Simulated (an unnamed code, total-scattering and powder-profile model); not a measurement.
**Local structure from G(r)**

The sample is crystalline CsAl3P. G(r) = 4πr[ρ(r) − ρ₀] is calculated in real space: each pair gives a Gaussian of variance (Ui + Uj)(1 − δ₂/r² + Qbroad²r²) and weight bi bj/⟨b⟩², damped by exp(−(Qdamp r)²/2) and cut at Qmax. Settings: neutron weights, Uiso Cs 0.0064, P 0.0124, Al 0.0118 Å², Qmax 35 Å⁻¹, Qdamp 0.006 Å⁻¹, Qbroad 0.017 Å⁻¹, δ₂ 1 Å², r up to 15.0 Å.

r in Å, G in Å⁻²: 0.90 -0.4, 1.00 -0.5, 1.10 -0.5, 1.20 -0.6, 1.30 -0.6, 1.40 -0.7, 1.50 -0.7, 1.60 -0.8, 1.70 -0.8, 1.80 -0.9, 1.90 -0.9, 2.00 -1.0, 2.10 -1.0, 2.20 -0.9, 2.30 -0.4, 2.40 0.6, 2.50 1.4, 2.60 1.1, 2.70 0.0, 2.80 -0.9, 2.90 -1.3, 3.00 -1.4, 3.10 -1.5, 3.20 -1.4, 3.30 -0.7, 3.40 1.3, 3.50 4.2, 3.60 5.0, 3.70 2.8, 3.80 -0.1, 3.90 -1.5, 4.00 -1.8, 4.10 -1.6, 4.20 -0.6, 4.30 0.8, 4.40 1.3, 4.50 0.1, 4.60 -1.3, 4.70 -1.9, 4.80 -1.7, 4.90 -0.6, 5.00 0.9, 5.10 1.0, 5.20 -0.4, 5.30 -1.5, 5.40 -1.3, 5.50 0.0, 5.60 1.5, 5.70 1.5, 5.80 0.2, 5.90 -0.7, 6.00 0.4, 6.10 3.2, 6.20 4.7, 6.30 2.8, 6.40 -0.5, 6.50 -2.4, 6.60 -3.1, 6.70 -3.2, 6.80 -3.1, 6.90 -2.4, 7.00 -0.7, 7.10 1.3, 7.20 1.5, 7.30 0.0, 7.40 -0.6, 7.50 0.2, 7.60 0.6, 7.70 0.1, 7.80 0.1, 7.90 1.4, 8.00 2.2, 8.10 1.2, 8.20 0.2, 8.30 0.9, 8.40 1.4, 8.50 0.2, 8.60 -1.2, 8.70 -1.3, 8.80 -1.2, 8.90 -1.7, 9.00 -1.6, 9.10 -1.1, 9.20 -0.2, 9.30 2.0, 9.40 5.0, 9.50 5.1, 9.60 1.6, 9.70 -2.2, 9.80 -4.0, 9.90 -4.2, 10.00 -3.5, 10.10 -2.6, 10.20 -1.8, 10.30 -0.8, 10.40 0.3, 10.50 1.0, 10.60 1.8, 10.70 2.5, 10.80 1.9, 10.90 0.8, 11.00 0.3, 11.10 0.3, 11.20 1.1, 11.30 2.1, 11.40 1.7, 11.50 0.7, 11.60 0.2, 11.70 -0.1, 11.80 -0.4

**Question.** Assign the peaks at low r and give the coordination.

| maximum (Å) | G (Å⁻²) | heaviest pairs near it |
| --- | --- | --- |
| 2.53 | 1.5 | P–Al 2.529 Å, 6 per P on average |
| 3.58 | 5.1 | Cs–Al 3.577 Å, 12 per Cs on average; Al–Al 3.577 Å, 8 per Al on average |

Weights bi bj/⟨b⟩² an atom pair: Cs–Cs 1.68, Cs–P 1.59, Cs–Al 1.07, P–P 1.51, P–Al 1.01, Al–Al 0.68.

Some elements scatter nearly alike (Cs and P), so their split among the neighbours comes from the model, not from G(r).

Below the shortest distance G follows −4πρ₀r with ρ₀ = 0.0386 Å⁻³, a slope of -0.485 Å⁻³. The cut at Qmax adds ripples of period 2π/Qmax = 0.18 Å.

The structure:

Space group Pm-3m (no. 221), a = 5.0583 Å.

| site | atom | x | y | z |
| --- | --- | --- | --- | --- |
| 1a | Cs | 0 | 0 | 0 |
| 1b | P | 1/2 | 1/2 | 1/2 |
| 3c | Al | 1/2 | 1/2 | 0 |

The structure is made up (other elements in a known structure type) and was relaxed with DFT (PBEsol) in that symmetry; it need not be stable.

Cost of the run (unnamed code, cell relaxation, PBEsol, CsAl3P, 5 atoms, k-mesh 5×5×5, cutoff 420 eV): 8.2 s of wall time on 4 threads of Intel Xeon Platinum 8375C at 2.90GHz (Ice Lake), shared host.

[A formula made up here can match a known compound.]
